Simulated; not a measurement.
# Si_i (4-fold void) (0) in a 54-atom cell of SiC (F-43m)

One charge state (0) of a self-interstitial in SiC (F-43m), run in a cell of 54 host atoms with 1 Si put in.

Program: an electronic-structure code. Level of theory: plane-wave PAW DFT, r2SCAN; relaxation and single points of a defect supercell. Results are calculated unless marked as measured.

**1. The structure**

The cell holds 55 atoms: 28 Si and 27 C. Its edges and angles: a = 9.242 Å, b = 9.242 Å, c = 9.242 Å, α = 60.0°, β = 60.0°, γ = 60.0°. It derives from SiC (space group F-43m). Nearest the centre at fractional (0.250, 0.917, 0.250): Si55 at 0.00 Å, Si21 at 1.89 Å, Si3 at 1.89 Å, Si19 at 1.89 Å, Si33 at 1.89 Å, C4 at 2.18 Å, C20 at 2.18 Å, C2 at 2.18 Å.

Coordinates:

```xyz
55
Lattice="0.0000 6.5349 6.5349 6.5349 0.0000 6.5349 6.5349 6.5349 0.0000" Properties=species:S:1:pos:R:3 pbc="T T T"
Si    0.0000    0.0000    0.0000
C     1.0891    1.0891    1.0891
Si    2.1783    2.1783    0.0000
C     3.2674    3.2674    1.0891
Si    4.3566    4.3566    0.0000
C     5.4457    5.4457    1.0891
Si    2.1783    0.0000    2.1783
C     3.2674    1.0891    3.2674
Si    4.3566    2.1783    2.1783
C     5.4457    3.2674    3.2674
Si    6.5349    4.3566    2.1783
C     7.6240    5.4457    3.2674
Si    4.3566    0.0000    4.3566
C     5.4457    1.0891    5.4457
Si    6.5349    2.1783    4.3566
C     7.6240    3.2674    5.4457
Si    8.7132    4.3566    4.3566
C     9.8023    5.4457    5.4457
Si    0.0000    2.1783    2.1783
C     1.0891    3.2674    3.2674
Si    2.1783    4.3566    2.1783
C     3.2674    5.4457    3.2674
Si    4.3566    6.5349    2.1783
C     5.4457    7.6240    3.2674
Si    2.1783    2.1783    4.3566
C     3.2674    3.2674    5.4457
Si    4.3566    4.3566    4.3566
C     5.4457    5.4457    5.4457
Si    6.5349    6.5349    4.3566
C     7.6240    7.6240    5.4457
Si    4.3566    2.1783    6.5349
C     5.4457    3.2674    7.6240
Si    6.5349    4.3566    6.5349
C     7.6240    5.4457    7.6240
Si    8.7132    6.5349    6.5349
C     9.8023    7.6240    7.6240
Si    0.0000    4.3566    4.3566
C     1.0891    5.4457    5.4457
Si    2.1783    6.5349    4.3566
C     3.2674    7.6240    5.4457
Si    4.3566    8.7132    4.3566
C     5.4457    9.8023    5.4457
Si    2.1783    4.3566    6.5349
C     3.2674    5.4457    7.6240
Si    4.3566    6.5349    6.5349
C     5.4457    7.6240    7.6240
Si    6.5349    8.7132    6.5349
C     7.6240    9.8023    7.6240
Si    4.3566    4.3566    8.7132
C     5.4457    5.4457    9.8023
Si    6.5349    6.5349    8.7132
C     7.6240    7.6240    9.8023
Si    8.7132    8.7132    8.7132
C     9.8023    9.8023    9.8023
Si    7.6240    3.2674    7.6240
```

Screening for the image-charge correction: ε∞ = 7.06, ε0 = 10.43, computed on the host (DFPT, PBEsol, on the r2SCAN cell), and a cell off the functional's own equilibrium shifts the ionic part.

The cell's shortest repeat is 9.2 Å.

**2. Relaxing the atoms, r2SCAN**

Random displacements of about 0.05 Å break the site symmetry at the start, so that the relaxation can reach a distorted minimum if there is one. Forces are taken on a 2×2×2 shifted mesh.

Input file q0.relax/input.yaml:

```yaml
crystal:
  lattice:
    - [0.0, 2.17829624, 2.17829624]
    - [2.17829624, 0.0, 2.17829624]
    - [2.17829624, 2.17829624, 0.0]
  atoms:
    - { symbol: Si, position: [0.0, 0.0, 0.0] }
    - { symbol: C, position: [0.25, 0.25, 0.25] }
  supercell: [3, 3, 3]
  defects: [{ interstitial: { symbol: Si, position: [0.25, 0.916667, 0.25] } }]
basis:
  ecutwfc: 500
  xc_grid: 2
hamiltonian:
  xc: r2scan
  pseudopotentials: { kind: paw, paw: { folder: soft_1 } }
kpoints:
  mp_grid: { grid: [2, 2, 2], shift: [0.5, 0.5, 0.5] }
scf:
  occupations: { method: fixed }
  max_iter: 100
output:
  forces: true
  charged_corrections: { epsilon: 7.06, static_epsilon: 10.43 }
relax:
  f_tol: 0.02
  max_steps: 80
  random_displacement: { amplitude: 0.05, seed: 4353 }
checkpoint:
  write: "../q0.relax.run"
  compress: false
  write_wavefunctions: true
  write_every: 100000
```

Command:

```
$ dft run input.yaml --threads 4 --pin off --max-ram 7536MiB --backend cpu --events-out ev --progress --plain --runs-dir out
```

Numbers of over 12 decimals in the logs are rounded to 6 here.

What it wrote:

```text
[... repeated set-up lines and file paths are left out, and long positions are rounded to six places ...]
Engine: dft, aarch64-unknown-linux-gnu
Pseudopotentials: kind: paw
Pseudopotential: Si, paw, valence charge 4, recommended cutoff 500 eV (meta_gga), soft_1/Si.paw
Pseudopotential: C, paw, valence charge 4, recommended cutoff 500 eV (meta_gga), soft_1/C.paw
Functional definition: r2SCAN
  parameter k0 = 0.174
  parameter k1 = 0.065
  parameter a1 = 4.9479
  exchange = r2scan_x(k0 = k0, k1 = k1, a1 = a1)
  correlation = r2scan_c
Crystal: 55 atoms, lattice volume = 558.142 Å³
Basis set: ecut = 500 eV, 14163 PW (Γ), exchange–correlation on 144×144×144 points (8 copies of the dense FFT grid, shifted against one another)
Bands: 165, of which v1, the nominal top of the filled ones, is band 110 counted from 1 (109 counted from 0)
Symmetry: 1 space group operations
k-points: 4 of 8 (time reversal used)
Non-local potential: Si, projectors of the file, l = 0: 2, l = 1: 2, l = 2: 1
Non-local potential: C, projectors of the file, l = 0: 2, l = 1: 2, l = 2: 1
PAW form: soft (Blöchl's): semilocal exchange-correlation on the pseudo side does not see the compensation charge
PAW frozen core: Si, regenerated for the run's functional (the file was generated under x = pbe(κ = 0.804, μ = 0.219515), c = pbe(β = 0.066725))
PAW frozen core: C, regenerated for the run's functional (the file was generated under x = pbe(κ = 0.804, μ = 0.219515), c = pbe(β = 0.066725))
PAW one-centre angular grid: Si, 302 points (default); XC on 160 Gauss nodes
PAW one-centre angular grid: C, 302 points (default); XC on 219 of its mesh's 2255 points in the sphere
Initial density: superposition of atomic densities (chi_scale 0.1, normalization cell, long waves kept (reshape's long-wave potential 0.09 eV rms))
Initial wavefunctions: pseudopotential atomic-orbital guess
Functional: x = r2scan, c = r2scan; τ floored in thin density (d = 2e-4 eV/Å³)
SCF iter   1: F=—  HF=-24712.803573 eV  |F-HF|=—  |Δ(HF+E_count)|=         —  Δρ=1.32e-1  dr2=1.22e2  dr2_τ=1.37e1  ethr=3.10e-3  ⟨swp⟩=6.0  Hψ=2318  notcnv=0  defer=212
preconditioner: auto → Resta (q_TF=auto, 2.336 Å⁻¹)  ε∞=4.0  [insulator: Δε(μ)=0.129 eV  Ē_g=13.518 eV  n_scr=112 (ndim 8)  ℏωp=23.3 eV  f_vac=0.000  ε∞_Penn≈4.0]
SCF iter   2: F=—  HF=-24683.250193 eV  |F-HF|=—  |Δ(HF+E_count)|=    2.96e1  Δρ=4.88e-2  dr2=1.26e1  dr2_τ=1.34e0  ethr=3.10e-3  ⟨swp⟩=4.0  Hψ=1376  notcnv=0  defer=208
SCF iter   3: F=—  HF=-24683.898856 eV  |F-HF|=—  |Δ(HF+E_count)|=   6.49e-1  Δρ=1.91e-2  dr2=1.47e0  dr2_τ=5.85e-2  ethr=3.10e-3  ⟨swp⟩=2.8  Hψ=890  notcnv=0  defer=211
SCF iter   4: F=—  HF=-24684.154426 eV  |F-HF|=—  |Δ(HF+E_count)|=   2.56e-1  Δρ=5.53e-3  dr2=3.96e-1  dr2_τ=2.36e-2  ethr=6.67e-4  ⟨swp⟩=4.0  Hψ=1150  notcnv=0  defer=212
SCF iter   5: F=—  HF=-24684.113925 eV  |F-HF|=—  |Δ(HF+E_count)|=   4.05e-2  Δρ=1.87e-3  dr2=3.60e-2  dr2_τ=1.14e-3  ethr=1.80e-4  ⟨swp⟩=3.5  Hψ=740  notcnv=0  defer=212
SCF iter   6: F=—  HF=-24684.110853 eV  |F-HF|=—  |Δ(HF+E_count)|=   3.07e-3  Δρ=7.02e-4  dr2=2.91e-3  dr2_τ=1.41e-4  ethr=1.64e-5  ⟨swp⟩=3.5  Hψ=817  notcnv=0  defer=212
SCF iter   7: F=—  HF=-24684.111118 eV  |F-HF|=—  |Δ(HF+E_count)|=   2.65e-4  Δρ=2.60e-4  dr2=6.10e-4  dr2_τ=3.18e-5  ethr=1.32e-6  ⟨swp⟩=2.8  Hψ=1091  notcnv=0  defer=212
SCF iter   8: F=—  HF=-24684.111149 eV  |F-HF|=—  |Δ(HF+E_count)|=   3.15e-5  Δρ=8.88e-5  dr2=5.57e-5  dr2_τ=3.14e-6  ethr=2.77e-7  ⟨swp⟩=2.0  Hψ=706  notcnv=0  defer=212
SCF iter   9: F=-24684.111151 eV  HF=-24684.111153 eV  |F-HF|=1.29e-6  |Δ(HF+E_count)|=   3.12e-6  Δρ=2.61e-5  dr2=4.55e-6  dr2_τ=2.34e-7  ethr=4.55e-9  ⟨swp⟩=5.0  Hψ=2328  notcnv=0
SCF 1 converged in 9 iterations: F = -24684.111151 eV  dr2 = 4.55e-6
  greatest PAW one-centre occupation: 0.877 electrons in one spin orbital (limit 2), on the Si atom at site 54 (counted from 0), in its partial waves of l = 0
relax step   1: F+E_penalty+E_count = -24684.11115125 eV  Δ(F+E_penalty+E_count) = +0.000e0 eV  max|allowed force component| = 9.145e0 eV/Å  Δτ_max = 0.0000 Å  (9 SCF iters, dr2 threshold 1.00e-5 eV, accepted)
[... the SCF cycles and remarks between the steps are left out from here to the last step ...]
relax step   2: F+E_penalty+E_count = -24691.18670675 eV  Δ(F+E_penalty+E_count) = -7.076e0 eV  max|allowed force component| = 3.231e0 eV/Å  Δτ_max = 0.1973 Å  (6 SCF iters, dr2 threshold 1.00e-4 eV, accepted)
relax step   3: F+E_penalty+E_count = -24692.65830265 eV  Δ(F+E_penalty+E_count) = -1.472e0 eV  max|allowed force component| = 1.062e0 eV/Å  Δτ_max = 0.2000 Å  (6 SCF iters, dr2 threshold 1.00e-4 eV, accepted)
relax step   4: F+E_penalty+E_count = -24693.04753085 eV  Δ(F+E_penalty+E_count) = -3.892e-1 eV  max|allowed force component| = 1.426e0 eV/Å  Δτ_max = 0.2000 Å  (6 SCF iters, dr2 threshold 1.00e-4 eV, accepted)
relax step   5: F+E_penalty+E_count = -24693.44786674 eV  Δ(F+E_penalty+E_count) = -4.003e-1 eV  max|allowed force component| = 1.625e0 eV/Å  Δτ_max = 0.1944 Å  (5 SCF iters, dr2 threshold 1.00e-4 eV, accepted)
relax step   6: F+E_penalty+E_count = -24693.90845225 eV  Δ(F+E_penalty+E_count) = -4.606e-1 eV  max|allowed force component| = 1.941e0 eV/Å  Δτ_max = 0.1952 Å  (5 SCF iters, dr2 threshold 1.00e-4 eV, accepted)
relax step   7: F+E_penalty+E_count = -24694.54815389 eV  Δ(F+E_penalty+E_count) = -6.397e-1 eV  max|allowed force component| = 1.063e0 eV/Å  Δτ_max = 0.2000 Å  (6 SCF iters, dr2 threshold 1.00e-4 eV, accepted)
relax step   8: F+E_penalty+E_count = -24694.62715068 eV  Δ(F+E_penalty+E_count) = -7.900e-2 eV  max|allowed force component| = 2.179e0 eV/Å  Δτ_max = 0.2000 Å  (6 SCF iters, dr2 threshold 1.00e-4 eV, accepted)
relax step   9: F+E_penalty+E_count = -24695.10244449 eV  Δ(F+E_penalty+E_count) = -4.753e-1 eV  max|allowed force component| = 3.566e-1 eV/Å  Δτ_max = 0.2000 Å  (6 SCF iters, dr2 threshold 1.00e-4 eV, accepted)
relax step  10: F+E_penalty+E_count = -24695.12719064 eV  Δ(F+E_penalty+E_count) = -2.475e-2 eV  max|allowed force component| = 4.756e-2 eV/Å  Δτ_max = 0.0239 Å  (5 SCF iters, dr2 threshold 7.95e-6 eV, accepted)
SCF iter   1: F=—  HF=-24695.128274 eV  |F-HF|=—  |Δ(HF+E_count)|=         —  Δρ=3.38e-4  dr2=7.09e-4  dr2_τ=5.98e-4  ethr=2.87e-6  ⟨swp⟩=5.0  Hψ=1324  notcnv=0  defer=212
SCF iter   2: F=—  HF=-24695.128226 eV  |F-HF|=—  |Δ(HF+E_count)|=   4.80e-5  Δρ=1.82e-4  dr2=1.69e-4  dr2_τ=1.55e-6  ethr=3.22e-7  ⟨swp⟩=3.0  Hψ=1024  notcnv=0  defer=212
SCF iter   3: F=—  HF=-24695.128192 eV  |F-HF|=—  |Δ(HF+E_count)|=   3.45e-5  Δρ=3.25e-5  dr2=4.22e-6  dr2_τ=4.50e-7  ethr=7.68e-8  ⟨swp⟩=2.0  Hψ=795  notcnv=0  defer=204
SCF iter   4: F=—  HF=-24695.127973 eV  |F-HF|=—  |Δ(HF+E_count)|=   2.19e-4  Δρ=8.97e-6  dr2=3.39e-7  dr2_τ=2.26e-8  ethr=1.92e-9  ⟨swp⟩=2.0  Hψ=903  notcnv=0  defer=197
SCF iter   5: F=-24695.127973 eV  HF=-24695.127973 eV  |F-HF|=2.64e-8  |Δ(HF+E_count)|=   1.51e-7  Δρ=2.49e-6  dr2=4.82e-8  dr2_τ=5.85e-9  ethr=4.55e-11  ⟨swp⟩=5.0  Hψ=2267  notcnv=0
SCF 11 converged in 5 iterations: F = -24695.127973 eV  dr2 = 4.82e-8
relax step  11: F+E_penalty+E_count = -24695.12797293 eV  Δ(F+E_penalty+E_count) = -7.823e-4 eV  max|allowed force component| = 1.644e-2 eV/Å  Δτ_max = 0.0037 Å  (5 SCF iters, accepted)
NSCF: frozen V_eff on 4 k-points
the band table was solved once a step of the walk had ended and its energy, with any forces and stress, was formed, with the checks that follow a solve (3949 applications of the Hamiltonian). They found nothing against the state; [...]
iter 1 solved again at ethr=2.19e-11 eV; its pass at ethr=3.10e-3 eV (dr2=4.82e-8 eV) is discarded
SCF iter   1: F=—  HF=-24695.127973 eV  |F-HF|=—  |Δ(HF+E_count)|=         —  Δρ=2.49e-6  dr2=4.82e-8  dr2_τ=5.84e-9  ethr=2.19e-11  ⟨swp⟩=1.0  Hψ=1836  notcnv=0
SCF iter   2: F=-24695.127973 eV  HF=-24695.127973 eV  |F-HF|=2.14e-9  |Δ(HF+E_count)|=   4.65e-9  Δρ=9.70e-7  dr2=4.87e-9  dr2_τ=5.32e-10  ethr=2.19e-11  ⟨swp⟩=4.0  Hψ=1736  notcnv=0
SCF 12 converged in 2 iterations: F = -24695.127973 eV  dr2 = 4.87e-9
NSCF: frozen V_eff on 4 k-points
the band table was solved once a step of the walk had ended and its energy, with any forces and stress, was formed, with the checks that follow a solve (2519 applications of the Hamiltonian). They found nothing against the state; [...]
SCF converged after 2 iterations
Free energy (F): -24695.127973 eV
Harris-Foulkes:  -24695.127973 eV  (|F-HF|=2.14e-9)
Internal energy: -24695.127973 eV  (E = F + TS)
E sigma→0 (E₀):  -24695.127973 eV
Fermi energy:    11.343740 eV
--- Per-component energies (eV) ---
  E_band       = 758.743317
  E_kinetic    = 3687.281801
  E_local      = -2542.326616  (includes V_loc(G=0)·N_el)
  E_nonlocal   = 1216.405449
  E_hartree    = 876.057025
  E_xc         = -2803.660403
  E_vxc        = -3249.876433  (∫ρ·V_xc dr)
  E_paw        = -17257.697082  (= ΣΔE_a)
  E_vpaw       = -256.198564  (= ΣTr[D̂ρ^β])
  E_aug_tail   = 0.000413  (compensation charges beyond the density's cutoff)
  E_vtau       = 151.343270  (kinetic-family band-sum trace: ∫τ·v_τ [+ j·A + Jᵃ·Aᵃ] dr)
  E_ewald      = -7868.379538
  E_core_change = -2.809022  (= ΣΔE_core)
  E_smearing   = -0.000000  (= −TS)
  E_closure    = -0.000000  (closes the sum)
  Σ components = -24695.127973   (vs F -24695.127973, Δ=0.00e0)
--- Forces (eV/Å), atoms counted from 1 ---
  atom   1  Si    -0.00241108    -0.01642883    -0.00310073
  atom   2  C      0.00004985    -0.00451106    -0.00080189
  atom   3  Si    -0.00462113     0.00732491     0.00880060
  atom   4  C      0.00904710    -0.00862328    -0.01147922
  [... 11 atoms left out ...]
  atom  16  C     -0.00817458    -0.00491235    -0.00647039
  [... 2 atoms left out ...]
  atom  19  Si     0.00780492     0.00316045     0.00819419
  atom  20  C     -0.00964420    -0.00704220     0.00376556
  atom  21  Si    -0.01207234     0.01618336     0.01091995
  [... 11 atoms left out ...]
  atom  33  Si     0.00886741     0.00375234    -0.00135933
  atom  34  C     -0.01235848     0.01209860    -0.00950239
  [... 20 atoms left out ...]
  atom  55  Si     0.00078330    -0.00993183    -0.01168056
  max |Σ_I F_I| component: 1.05e-3 eV/Å
--- Band table (eV) ---
  k-point 0: bands = ["-6.7913", "-5.7453", "-5.1399", "-4.7940", [... 157 left out ...] "18.4499", "18.5526", "18.5859", "18.7073"]
  k-point 1: bands = ["-6.5679", "-5.8767", "-5.6392", "-5.1595", [... 157 left out ...] "18.3093", "18.3481", "18.4120", "18.4889"]
  [... further k-points left out ...]
--- Relaxed structure (11 steps of the walk, 11 accepted, 0 SCFs on fresh bases) ---
  F+E_penalty+E_count = -24695.12797293 eV   max|allowed force component| = 1.644e-2 eV/Å
  atoms:
    - { symbol: Si, position: [0.000131, -0.000514, -0.005474] }
    - { symbol: C, position: [0.074022, 0.086157, 0.080005] }
    - { symbol: Si, position: [-0.020931, 0.000210, 0.333272] }
    - { symbol: C, position: [0.052000, 0.091351, 0.424318] }
    [... 11 atoms left out ...]
    - { symbol: C, position: [0.074037, 0.746965, 0.419208] }
    [... 2 atoms left out ...]
    - { symbol: Si, position: [0.325513, -0.006235, 0.003001] }
    - { symbol: C, position: [0.414683, 0.082241, 0.082851] }
    - { symbol: Si, position: [0.476693, -0.032799, 0.300157] }
    [... 11 atoms left out ...]
    - { symbol: Si, position: [0.325560, 0.669918, 0.326849] }
    - { symbol: C, position: [0.414662, 0.749906, 0.415221] }
    [... 20 atoms left out ...]
    - { symbol: Si, position: [0.250122, 0.967088, 0.300078] }
```

Elapsed: 3.2 min, on 4 threads of Arm Neoverse V2, shared host; peak memory 2.7 GiB; 13 min of CPU time.

Step by step:

```tsv
step	energy less that of the first step (eV)	largest force component (eV/Å)
1	0.0000	9.1448
2	-7.0756	3.2312
3	-8.5472	1.0624
4	-8.9364	1.4256
5	-9.3367	1.6245
6	-9.7973	1.9405
7	-10.4370	1.0628
8	-10.5160	2.1794
9	-10.9913	0.3566
10	-11.0160	0.0476
11	-11.0168	0.0164
```

The atoms that moved most (Å, from the sites as typed, ahead of the random displacement, the mean shift of all atoms taken out):

```tsv
atom	dx	dy	dz	length
Si21	-0.433	0.720	0.721	1.107
Si55	0.655	0.328	0.328	0.802
C4	0.100	-0.155	-0.154	0.240
Si3	-0.001	-0.137	-0.137	0.194
C22	0.100	0.117	0.116	0.193
Si39	-0.002	0.097	0.097	0.137
Si19	-0.023	-0.032	-0.094	0.102
Si33	-0.023	-0.093	-0.031	0.101
```

The largest force component ends at 0.0164 eV/Å, within the tolerance of 0.02 eV/Å. The energy fell by 11.02 eV, counted from the randomly displaced start.

Neighbours of Si55 at the end:

```tsv
atom	distance (Å)
C4	1.762
C34	1.976
C20	1.976
Si21	2.095
Si3	2.241
Si19	2.380
Si33	2.381
C2	2.698
C16	2.698
```

Among the bonds that opened: Si21–C4 1.89 to 3.22 Å.

Among the atoms that came to bonding distance: Si21–Si37 2.38 Å (from 3.08); Si21–Si39 2.24 Å (from 3.08); Si21–Si51 2.38 Å (from 3.08).

(Continued in part 2 of 2.)

[Logs are printed without paths, hosts, clocks, repeated set-up lines and the standing remarks that a program may print on its own settings, such as how far it seeks lower states.]

[Hosts, paths, dates, database ids (printed as entryN), source tags and the programs' standing remarks are cut or masked in the printed files.]

[A defect's name tells the site on which it was built; relaxed atoms can leave that site.]

[For some hosts the program warned that the k-mesh of the response run may be too coarse for force constants and the static dielectric constant; such warnings are not shown here.]
